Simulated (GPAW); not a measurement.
Computed results, one entry a study.

```
B/Ag(100): simulated STM images
1.0
     2.89207    0.00000    0.00000
     0.00000    2.89207    0.00000
     0.00000    0.00000   25.16557
Ag B
4 1
Direct
  0.50000 0.50000 0.35763
  0.00000 0.00000 0.43889
  0.50000 0.50000 0.52364
  0.00000 0.00000 0.61530
  0.50000 0.50000 0.63222
# method: GPAW, PAW setups; slab in vacuum (and 1 further level or step)
# program: GPAW 26.7.0
# settings of one run: mode pw, cutoff 500 eV, PBE, k mesh (11, 11), fermi-dirac smearing, smearing width 0.1 eV, nbands 200, dipole on, probe 6.8 Å, height 3 Å, STM (-2, -1, 1.5) V
# cost: 3 runs, 42 min in all on 1 thread of Arm Neoverse V2, shared host (the runs of this entry)
# notes: The images are of Tersoff-Hamann type: an s-wave tip, no tip-sample forces, heights closer than in a microscope. The in-plane lattice was kept as typed, which isn’t the functional’s own and leaves some strain; spin-orbit coupling and temperature are left out.
# work function, upper and lower face: 4.427 and 4.132 eV
# dipole along the normal: -0.0136 e Å
# corrugation at -2 V: 0.0141 Å
# corrugation at -1 V: 0.0588 Å
# corrugation at 1.5 V: 0.720 Å
```

[Logs are printed without paths, hosts, clocks, repeated set-up lines and the standing remarks that a program may print on its own settings, such as how far it seeks lower states.]

[Hosts, paths, dates, database ids (printed as entryN), source tags and the programs' standing remarks are cut or masked in the printed files.]
